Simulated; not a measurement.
**Scatterers in a linear Zr chain**

Aim: how strongly do single defects scatter electrons in this chain?

Main program and level: unnamed code; DFT PBE, plane waves, PAW; relaxation of a chain's period, in the first sound run; inputs show where later runs differ.

## (1) The structure

The cell holds 1 atom: 1 Zr. Its edges and angles: a = 7.500 Å, b = 7.500 Å, c = 3.255 Å, α = 90.0°, β = 90.0°, γ = 90.0°. Vacuum lies along a and b. The structure's axis is c.

## (2) Relaxation of atoms and period

Band widths follow the bond lengths, so the chain is relaxed first. The atoms and the third cell vector are free; the box across stays fixed as vacuum. Moments are seeded so that a magnetic state can form if it lies lower. A Fermi-Dirac smearing is set since the result may be a metal. The pressure printed is a third of the stress's trace over the whole box, vacuum included; only the stress along the axis is relaxed.

Input file input.yaml:

```yaml
crystal:
  lattice:
    - [7.5, 0.0, 0.0]
    - [0.0, 7.5, 0.0]
    - [0.0, 0.0, 3.255]
  atoms:
    - { symbol: Zr, position: [0.5, 0.5, 0.0], spin: 1.0 }
magnetization:
  spin_polarized: true
kpoints:
  mp_grid: { grid: [1, 1, 25] }
scf:
  occupations: { method: fermi_dirac, width: 0.05 }
hamiltonian:
  xc: pbe
relax:
  cell: { fix: [a, b, alpha, beta, gamma] }
  max_steps: 60
```

On the command line:

```console
> dft run input.yaml --threads 4 --pin off --max-ram 8192MiB --backend cpu --events-out ev --progress --plain --runs-dir out
```

Numbers of over 12 decimals in the logs are rounded to 6 here.

The program printed:

```text
Engine: dft, x86_64-unknown-linux-gnu
Pseudopotentials: kind: paw
Pseudopotential: Zr, paw, valence charge 12, recommended cutoff 420 eV (normal), Zr.paw
Functional definition: PBE
  parameter kappa = 0.804
  parameter beta = 0.066725
  exchange = pbe_x(kappa = kappa, mu = beta*pi^2/3)
  correlation = pbe_c(beta = beta)
Crystal: 1 atoms, lattice volume = 183.094 Å³
Basis set: ecut = 420 eV, 3587 PW (Γ), exchange–correlation on 108×108×48 points (8 copies of the dense FFT grid, shifted against one another)
Bands: 11, of which v1, the nominal top of the filled ones, is band 6 counted from 1 (5 counted from 0)
Symmetry: 16 space group operations
Space group: P4/mmm (ITA 123), of the structure as read, at distance tolerance 5.7e-5 Å
Magnetic group: BNS 123.339 (UNI 999), of the structure as read, at distance tolerance 5.7e-5 Å
k-points: 13 of 25
Non-local potential: Zr, projectors of the file, l = 0: 3, l = 1: 2, l = 2: 2, l = 3: 2
PAW form: soft (Blöchl's): semilocal exchange-correlation on the pseudo side does not see the compensation charge
PAW one-centre angular grid: Zr, 590 points (default); XC on 64 Gauss nodes
Initial density: superposition of atomic densities (neutral atoms: chi_scale 0, normalization atom)
Starting moments: Σ|m| = 1 μB on 1 of 1 site
Initial wavefunctions: pseudopotential atomic-orbital guess
Functional: x = pbe(κ = 0.804, μ = 0.219515), c = pbe(β = 0.066725)
SCF iter   1: F=—  HF=-4179.310605 eV  |F-HF|=—  |Δ(HF+E_count)|=         —  Δρ=9.31e-3 (↑9.31e-3 ↓9.03e-3)  dr2=1.24e0  dr2_m=3.86e-3  M=1.145 μB ∫|m|=1.145 μB  β_m=0.30  ethr=3.10e-3  ⟨swp⟩=4.5  Hψ=1551  notcnv=0
Mixer restart at iter 1: flushing history
preconditioner: auto → LDOS  [metal: Δε(μ)=0.006 eV  Ē_g=2.246 eV  σ=0.050 eV  W_gap=0.03  n_scr=12 (ndim 8)  ℏωp=5.5 eV  f_vac=0.510  D(μ)=6.09/eV (n_scr^D=42)]
spin=Collinear: LDOS preconditioning applied to the charge; magnetization (m = ρ↑ − ρ↓) channel mixes plain (no charge-response kernel on spin).
SCF iter   2: F=—  HF=-4179.272449 eV  |F-HF|=—  |Δ(HF+E_count)|=   3.82e-2  Δρ=6.19e-3 (↑6.19e-3 ↓6.12e-3)  dr2=5.94e-1  dr2_m=2.60e-3  M=1.190 μB ∫|m|=1.190 μB  β_m=0.58  ethr=3.10e-3  ⟨swp⟩=2.0  Hψ=570  notcnv=0
SCF iter   3: F=—  HF=-4179.201254 eV  |F-HF|=—  |Δ(HF+E_count)|=   7.12e-2  Δρ=3.08e-3 (↑3.08e-3 ↓2.78e-3)  dr2=4.25e-2  dr2_m=3.55e-3  M=1.386 μB ∫|m|=1.386 μB  β_m=0.79  ethr=3.10e-3  ⟨swp⟩=2.0  Hψ=489  notcnv=0
SCF iter   4: F=—  HF=-4179.318629 eV  |F-HF|=—  |Δ(HF+E_count)|=         —  Δρ=4.63e-3 (↑4.63e-3 ↓4.18e-3)  dr2=1.36e-2  dr2_m=2.86e-2  M=1.996 μB ∫|m|=1.996 μB  β_m=0.79  ethr=3.54e-4  ⟨swp⟩=2.7  Hψ=562  notcnv=0
Mixer restart at iter 4: flushing history
SCF iter   5: F=—  HF=-4179.371037 eV  |F-HF|=—  |Δ(HF+E_count)|=   5.24e-2  Δρ=5.83e-3 (↑5.80e-3 ↓5.83e-3)  dr2=2.68e-2  dr2_m=4.98e-2  M=2.582 μB ∫|m|=2.582 μB  β_m=0.34  ethr=1.13e-4  ⟨swp⟩=3.0  Hψ=567  notcnv=0
SCF iter   6: F=-4179.416035 eV  HF=-4179.405253 eV  |F-HF|=1.08e-2  |Δ(HF+E_count)|=   3.42e-2  Δρ=3.22e-3 (↑3.22e-3 ↓3.13e-3)  dr2=1.03e-2  dr2_m=1.49e-2  M=2.801 μB ∫|m|=2.801 μB  β_m=0.77  ethr=1.13e-4  ⟨swp⟩=2.5  Hψ=567  notcnv=0
SCF iter   7: F=-4179.423148 eV  HF=-4179.420174 eV  |F-HF|=2.97e-3  |Δ(HF+E_count)|=   1.49e-2  Δρ=1.26e-3 (↑1.26e-3 ↓9.56e-4)  dr2=2.66e-3  dr2_m=1.58e-3  M=2.863 μB ∫|m|=2.863 μB  β_m=0.89  ethr=8.60e-5  ⟨swp⟩=2.8  Hψ=586  notcnv=0
SCF iter   8: F=-4179.425412 eV  HF=-4179.424574 eV  |F-HF|=8.38e-4  |Δ(HF+E_count)|=   4.40e-3  Δρ=9.84e-4 (↑9.84e-4 ↓8.74e-4)  dr2=8.57e-4  dr2_m=1.20e-3  M=2.893 μB ∫|m|=2.893 μB  β_m=0.94  ethr=2.21e-5  ⟨swp⟩=2.3  Hψ=467  notcnv=0
SCF iter   9: F=-4179.426600 eV  HF=-4179.426514 eV  |F-HF|=8.57e-5  |Δ(HF+E_count)|=   1.94e-3  Δρ=4.82e-4 (↑4.82e-4 ↓3.61e-4)  dr2=2.04e-4  dr2_m=2.42e-4  M=2.923 μB ∫|m|=2.923 μB  β_m=0.97  ethr=7.14e-6  ⟨swp⟩=2.0  Hψ=509  notcnv=0
SCF iter  10: F=-4179.426807 eV  HF=-4179.426763 eV  |F-HF|=4.41e-5  |Δ(HF+E_count)|=   2.49e-4  Δρ=2.13e-4 (↑2.13e-4 ↓1.60e-4)  dr2=6.79e-5  dr2_m=4.88e-5  M=2.938 μB ∫|m|=2.938 μB  β_m=0.90  ethr=1.70e-6  ⟨swp⟩=2.0  Hψ=509  notcnv=0
SCF iter  11: F=-4179.426847 eV  HF=-4179.426841 eV  |F-HF|=6.17e-6  |Δ(HF+E_count)|=   7.84e-5  Δρ=5.92e-5 (↑5.92e-5 ↓4.68e-5)  dr2=5.35e-6  dr2_m=3.88e-6  M=2.935 μB ∫|m|=2.935 μB  β_m=0.95  ethr=5.66e-7  ⟨swp⟩=2.5  Hψ=431  notcnv=0
SCF iter  12: F=-4179.426850 eV  HF=-4179.426850 eV  |F-HF|=2.33e-8  |Δ(HF+E_count)|=   9.20e-6  Δρ=3.49e-5 (↑3.33e-5 ↓3.49e-5)  dr2=1.55e-6  dr2_m=1.54e-6  M=2.933 μB ∫|m|=2.933 μB  β_m=0.98  ethr=4.46e-8  ⟨swp⟩=2.5  Hψ=473  notcnv=0
SCF iter  13: F=-4179.426851 eV  HF=-4179.426851 eV  |F-HF|=5.64e-10  |Δ(HF+E_count)|=   1.05e-6  Δρ=7.11e-6 (↑5.57e-6 ↓7.11e-6)  dr2=3.98e-8  dr2_m=5.56e-8  M=2.933 μB ∫|m|=2.933 μB  β_m=0.99  ethr=1.29e-8  ⟨swp⟩=2.3  Hψ=433  notcnv=0
SCF iter  14: F=-4179.426851 eV  HF=-4179.426851 eV  |F-HF|=2.63e-9  |Δ(HF+E_count)|=   3.40e-8  Δρ=1.34e-6 (↑6.94e-7 ↓1.34e-6)  dr2=2.45e-9  dr2_m=1.30e-9  M=2.933 μB ∫|m|=2.933 μB  β_m=0.99  ethr=3.32e-10  ⟨swp⟩=2.0  Hψ=461  notcnv=0
SCF iter  15: F=-4179.426851 eV  HF=-4179.426851 eV  |F-HF|=4.55e-10  |Δ(HF+E_count)|=   4.77e-9  Δρ=2.53e-7 (↑2.53e-7 ↓1.93e-7)  dr2=9.24e-11  dr2_m=5.96e-11  M=2.933 μB ∫|m|=2.933 μB  ethr=2.04e-11  ⟨swp⟩=1.7  Hψ=895  notcnv=0
at 1 of the mixer's solves, the last at iteration 5, it left a direction of its history that read negative out of its fit and stepped the other way along it
SCF 1 converged in 15 iterations: F = -4179.426851 eV  dr2 = 9.24e-11
  greatest PAW one-centre occupation: 0.998 electrons in one spin orbital (limit 2), on the Zr atom at site 0 (counted from 0), in its partial waves of l = 0
relax step   1: F+E_penalty+E_count = -4179.42685138 eV  Δ(F+E_penalty+E_count) = +0.000e0 eV  max|allowed force component| = 0.000e0 eV/Å  Δτ_max = 0.0000 Å  P = -1.193 GPa  Ω = 183.094 Å³  fix = [a, b, alpha, beta, gamma]  reactions: a -0.333, b -0.333 GPa  (15 SCF iters, dr2 threshold 1.00e-7 eV, accepted)
Crystal: 1 atoms, lattice volume = 174.396 Å³
Basis set: ecut = 420 eV, 3427 PW (Γ), exchange–correlation on 108×108×48 points (8 copies of the dense FFT grid, shifted against one another)
Initial density: handed on by an earlier stage of this run
Starting moments: Σ|m| = 1 μB on 1 of 1 site; this step starts from the density that it was given
Initial wavefunctions: those handed on with the density
iter 1 solved again at ethr=1.31e-4 eV; its pass at ethr=3.10e-3 eV (dr2=1.57e-2 eV) is discarded
[...]
iter 13 did not close the SCF: its close was put off for a magnetic moment that had not settled (scf_convergence_deferred on its scf_iter line)
SCF iter  13: F=-4179.784827 eV  HF=-4179.784827 eV  |F-HF|=4.24e-10  |Δ(HF+E_count)|=   2.81e-8  Δρ=6.39e-7 (↑6.39e-7 ↓5.21e-7)  dr2=7.33e-10  dr2_m=3.19e-10  M=0.694 μB ∫|m|=0.694 μB  β_m=0.91  ethr=1.44e-10  ⟨swp⟩=1.7  Hψ=890  notcnv=0
SCF iter  14: F=-4179.784827 eV  HF=-4179.784827 eV  |F-HF|=1.96e-10  |Δ(HF+E_count)|=   1.00e-9  Δρ=2.00e-7 (↑2.00e-7 ↓1.34e-7)  dr2=4.80e-11  dr2_m=2.74e-11  M=0.694 μB ∫|m|=0.694 μB  ethr=6.11e-12  ⟨swp⟩=1.0  Hψ=884  notcnv=0
SCF 3 converged in 14 iterations: F = -4179.784827 eV  dr2 = 4.80e-11
  greatest PAW one-centre occupation: 0.997 electrons in one spin orbital (limit 2), on the Zr atom at site 0 (counted from 0), in its partial waves of l = 0
relax step   3: F+E_penalty+E_count = -4179.78482699 eV  Δ(F+E_penalty+E_count) = -2.154e-1 eV  max|allowed force component| = 0.000e0 eV/Å  Δτ_max = 0.0000 Å  P = -1.808 GPa  Ω = 165.470 Å³  energy of the carried Pulay correction = +2.492e-4 eV  fix = [a, b, alpha, beta, gamma]  reactions: a -0.457, b -0.457 GPa  (14 SCF iters, dr2 threshold 1.00e-7 eV, accepted)
[...]
relax step   4: F+E_penalty+E_count = -4180.01221726 eV  Δ(F+E_penalty+E_count) = -2.274e-1 eV  max|allowed force component| = 0.000e0 eV/Å  Δτ_max = 0.0000 Å  P = -1.495 GPa  Ω = 156.544 Å³  energy of the carried Pulay correction = +3.849e-4 eV  fix = [a, b, alpha, beta, gamma]  reactions: a -0.478, b -0.478 GPa  (9 SCF iters, dr2 threshold 1.00e-7 eV, accepted)
[...]
relax step   5: F+E_penalty+E_count = -4180.16132488 eV  Δ(F+E_penalty+E_count) = -1.491e-1 eV  max|allowed force component| = 0.000e0 eV/Å  Δτ_max = 0.0000 Å  P = -0.855 GPa  Ω = 147.618 Å³  energy of the carried Pulay correction = +5.276e-4 eV  fix = [a, b, alpha, beta, gamma]  reactions: a -0.489, b -0.489 GPa  (10 SCF iters, dr2 threshold 1.00e-7 eV, accepted)
[...]
relax step   6: F+E_penalty+E_count = -4180.17805457 eV  Δ(F+E_penalty+E_count) = -1.673e-2 eV  max|allowed force component| = 0.000e0 eV/Å  Δτ_max = 0.0000 Å  P = +0.001 GPa  Ω = 140.329 Å³  energy of the carried Pulay correction = +6.498e-4 eV  fix = [a, b, alpha, beta, gamma]  reactions: a -0.493, b -0.493 GPa  (10 SCF iters, dr2 threshold 1.00e-7 eV, accepted)
[...]
relax step   7: F+E_penalty+E_count = -4180.18568050 eV  Δ(F+E_penalty+E_count) = -7.626e-3 eV  max|allowed force component| = 0.000e0 eV/Å  Δτ_max = 0.0000 Å  P = -0.321 GPa  Ω = 142.792 Å³  energy of the carried Pulay correction = +6.079e-4 eV  fix = [a, b, alpha, beta, gamma]  reactions: a -0.494, b -0.494 GPa  (10 SCF iters, dr2 threshold 1.00e-7 eV, accepted)
Basis set: ecut = 420 eV, 2809 PW (Γ), exchange–correlation on 108×108×36 points (8 copies of the dense FFT grid, shifted against one another)
Initial wavefunctions: pseudopotential atomic-orbital guess (no wavefunctions were taken with the density)
iter 1 solved again at ethr=1.11e-7 eV; its pass at ethr=3.10e-3 eV (dr2=1.33e-5 eV) is discarded
SCF iter   1: F=—  HF=-4180.185421 eV  |F-HF|=—  |Δ(HF+E_count)|=         —  Δρ=2.66e-5 (↑2.66e-5 ↓2.31e-5)  dr2=3.14e-7  dr2_m=2.66e-8  M=0.545 μB ∫|m|=0.545 μB  β_m=0.65  ethr=1.11e-7  ⟨swp⟩=3.5  Hψ=2549  notcnv=0
preconditioner: auto → LDOS  [metal: Δε(μ)=0.057 eV  Ē_g=3.253 eV  σ=0.050 eV  W_gap=0.28  n_scr=8 (ndim 8)  ℏωp=6.2 eV  f_vac=0.535  D(μ)=2.67/eV (n_scr^D=12)]
spin=Collinear: LDOS preconditioning applied to the charge; magnetization (m = ρ↑ − ρ↓) channel mixes plain (no charge-response kernel on spin).
SCF iter   2: F=—  HF=-4180.185422 eV  |F-HF|=—  |Δ(HF+E_count)|=   1.14e-6  Δρ=9.28e-6 (↑9.28e-6 ↓8.04e-6)  dr2=3.72e-8  dr2_m=4.13e-9  M=0.545 μB ∫|m|=0.545 μB  β_m=0.63  ethr=2.61e-9  ⟨swp⟩=2.3  Hψ=440  notcnv=0
SCF iter   3: F=—  HF=-4180.185422 eV  |F-HF|=—  |Δ(HF+E_count)|=   1.40e-7  Δρ=8.25e-7 (↑8.25e-7 ↓8.12e-7)  dr2=9.74e-10  dr2_m=2.64e-10  M=0.545 μB ∫|m|=0.545 μB  β_m=0.71  ethr=3.10e-10  ⟨swp⟩=2.5  Hψ=435  notcnv=0
SCF iter   4: F=—  HF=-4180.185422 eV  |F-HF|=—  |Δ(HF+E_count)|=   1.15e-9  Δρ=2.62e-7 (↑2.62e-7 ↓2.29e-7)  dr2=1.44e-10  dr2_m=5.20e-11  M=0.545 μB ∫|m|=0.545 μB  β_m=0.86  ethr=8.12e-12  ⟨swp⟩=2.7  Hψ=442  notcnv=0
SCF iter   5: F=—  HF=-4180.185422 eV  |F-HF|=—  |Δ(HF+E_count)|=  2.06e-10  Δρ=1.38e-7 (↑1.38e-7 ↓5.52e-8)  dr2=2.14e-11  dr2_m=7.70e-12  M=0.545 μB ∫|m|=0.545 μB  β_m=0.93  ethr=1.20e-12  ⟨swp⟩=2.0  Hψ=414  notcnv=0
SCF iter   6: F=-4180.185422 eV  HF=-4180.185422 eV  |F-HF|=7.28e-12  |Δ(HF+E_count)|=  5.37e-11  Δρ=6.70e-8 (↑6.70e-8 ↓1.72e-8)  dr2=5.34e-12  dr2_m=1.73e-12  M=0.545 μB ∫|m|=0.545 μB  ethr=1.00e-12  ⟨swp⟩=4.1  Hψ=1230  notcnv=0
SCF 8 converged in 6 iterations: F = -4180.185422 eV  dr2 = 5.34e-12
relax step   8: F+E_penalty+E_count = -4180.18542219 eV  Δ(F+E_penalty+E_count) = +2.583e-4 eV  max|allowed force component| = 0.000e0 eV/Å  Δτ_max = 0.0000 Å  P = -0.322 GPa  Ω = 142.792 Å³  fix = [a, b, alpha, beta, gamma]  reactions: a -0.495, b -0.495 GPa  stress off target by 2.42e-2 GPa on what of the cell is left free  SCF on the basis re-selected at this cell (its energy is not comparable with the rows above)  (6 SCF iters)
basis re-selected at this cell: Δ(F+E_penalty+E_count) = +2.583e-4 eV, ΔP = -0.001 GPa vs the last step (what re-selecting the basis moved, of the pressure what is left beyond the Pulay correction that the steps carried, after the strain that the cell walked since its last selection, with what the two solves' SCF thresholds leave and, on support functions, any second-order correction that the steps lacked; it is no measure of the basis error at this ecutwfc). The dense FFT grid was sized anew with the basis: this SCF ran on 54×54×18 points, the steps before it on 54×54×24, so part of this shift can come from that change (see relax.cell in the input reference). [rest of the remark cut]
SCF converged after 6 iterations
Magnetization: 0.5451 μB (6.2726 up, 5.7274 down)
Absolute magnetization: 0.5452 μB (∫|ρ↑−ρ↓|, with the PAW one-centre terms)
Spin contamination: 0.0008 ħ² per cell (⟨S²⟩ above its minimum at these occupations)
Per-site moments (μB) at R_I (Å): [(0.236283, 1.047145)]
Free energy (F): -4180.185422 eV
Harris-Foulkes:  -4180.185422 eV  (|F-HF|=7.28e-12)
Internal energy: -4180.163360 eV  (E = F + TS)
E sigma→0 (E₀):  -4180.174391 eV
Entropy (-TS):   -0.022062 eV (-22.062 meV/atom)
Fermi energy:    -0.605294 eV
--- Per-component energies (eV) ---
  E_band       = -272.464865
  E_kinetic    = 332.224575
  E_local      = -1984.688600  (includes V_loc(G=0)·N_el)
  E_nonlocal   = 84.068562
  E_hartree    = 782.249244
  E_xc         = -158.550158
  E_vxc        = -186.774357  (∫ρ·V_xc dr)
  E_paw        = -2955.173924  (= ΣΔE_a)
  E_vpaw       = -81.793503  (= ΣTr[D̂ρ^β])
  E_aug_tail   = 0.000027  (compensation charges beyond the density's cutoff)
  E_ewald      = -280.293086
  E_smearing   = -0.022062  (= −TS)
  E_closure    = -0.000000  (closes the sum)
  Σ components = -4180.185422   (vs F -4180.185422, Δ=0.00e0)
--- Forces (eV/Å), atoms counted from 1 ---
  atom   1  Zr     0.00000000     0.00000000     0.00000000
  max |Σ_I F_I| component: 1.58e-29 eV/Å
--- Stress (GPa, compression-positive) ---
       -0.494569       0.000000       0.000000
        0.000000      -0.494569       0.000000
        0.000000       0.000000       0.024181
  P = ⅓ Tr σ = -0.3217 GPa (-3.217 kbar)
--- Relaxed structure (7 steps of the walk, 7 accepted, 1 SCFs on fresh bases) ---
  F+E_penalty+E_count = -4180.18542219 eV   max|allowed force component| = 0.000e0 eV/Å   (the final SCF, on the basis selected at the relaxed cell)
  cell:  # Å, volume = 142.7924 Å³
    - [7.5, 0.0, 0.0]
    - [0.0, 7.5, 0.0]
    - [0.0, 0.0, 2.538532]
  atoms:
    - { symbol: Zr, position: [0.5, 0.5, 0.0] }
```

Wall time 7.4 s (4 threads of Intel Xeon Platinum 8488C (Sapphire Rapids), shared host); peak memory 0.52 GiB.

Step by step:

```
step  energy less that of the first step (eV)  largest force component (eV/Å)  pressure (GPa)  volume (Å³)
   1                                   0.0000                          0.0000           -1.19       183.09
   2                                  -0.1426                          0.0000           -0.97       174.40
   3                                  -0.3580                          0.0000           -1.81       165.47
   4                                  -0.5854                          0.0000           -1.50       156.54
   5                                  -0.7345                          0.0000           -0.85       147.62
   6                                  -0.7512                          0.0000            0.00       140.33
   7                                  -0.7588                          0.0000           -0.32       142.79
  8*                                  -0.7586                          0.0000           -0.32       142.79
```

Relaxation steps marked * repeat the geometry before them on a plane-wave basis chosen anew for their cell, so energy and pressure can jump there.

```
cell as run  before  after   change
      c (Å)   3.255  2.539  -22.0 %
```

The relaxed structure:

```xyz
1
Lattice="7.5000 0.0000 0.0000 0.0000 7.5000 0.0000 0.0000 0.0000 2.5385" Properties=species:S:1:pos:R:3
Zr    3.7500    3.7500    0.0000
```

This step gave:

- energy at zero smearing: -4180.1744 eV
- total moment: 0.5451 μB
- absolute moment: 0.5452 μB
- cell length along the wire: 2.539 Å

Site moment by atom:

```
atom  site moment (μB)
 Zr1             0.236
```

The cell's length comes to 2.539 Å with an absolute moment of 0.55 μB a cell. That is -22 % against the start, more than a small adjustment.

The cell shrank by 22.0 % in its periodic edges.

[end of part 1 of 7]

[Logs are printed without paths, hosts, clocks, repeated set-up lines and the standing remarks that a program may print on its own settings, such as how far it seeks lower states.]

[Hosts, paths, dates, database ids (printed as entryN), source tags and the programs' standing remarks are cut or masked in the printed files.]
